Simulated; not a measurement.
# Calculated records

```xyz
5
Lattice="3.173 0.000 0.000 -1.587 2.748 0.000 0.000 0.000 40.578" Properties=species:S:1:pos:R:3 subject="The Nb2COS MXene monolayer between two gates" method="plane-wave DFT, PBE-D3(BJ), built-in PAW (and 1 further level or step)" program="unnamed code" settings_of_one_run="cutoff 420 eV, 54×54×1 k-mesh, Fermi-Dirac occupations, smearing width 0.02585 eV, 1 layers, stack Nb2COS MXene monolayer, gates two, alike, added electrons 0, PAW set soft 2, distance from the layer to a gate 4 Å" cost="11 runs, 11 min in all on 8 threads of Arm Neoverse V1, shared host (the runs of this entry)" notes="The program’s warnings: xc potential rough in thin density. The main runs have no spin polarisation; a magnetic state could lie lower and would change these results. Spin-orbit coupling is left out. The MXene’s terminations sit over the metal atoms of its far layer; the site over carbon or nitrogen, which some compounds prefer, was not run." gap_with_uncharged_gates="none" gate_voltage_at_11x1e13_holes_per_cm2="-3.31 V" fermi_level_shift_at_11x1e13_holes_per_cm2="-0.04 eV" gate_voltage_at_6x1e13_electrons_per_cm2="+1.78 V" fermi_level_shift_at_6x1e13_electrons_per_cm2="+0.02 eV" total_capacitance_near_9x1e13_holes_per_cm2="5.30 µF/cm²"
S     0.000    1.832   17.700
Nb    1.587    0.916   19.367
C     0.000    0.000   20.598
Nb    0.000    1.832   21.829
O     1.587    0.916   22.878
```

[Logs are printed without paths, hosts, clocks, repeated set-up lines and the standing remarks that a program may print on its own settings, such as how far it seeks lower states.]

[Hosts, paths, dates, database ids (printed as entryN), source tags and the programs' standing remarks are cut or masked in the printed files.]

[Maps of the electrostatic potential energy from the program leave out the sawtooth potential of an applied field or a dipole correction, so their vacuum need not be flat; planar profiles and work functions include it.]
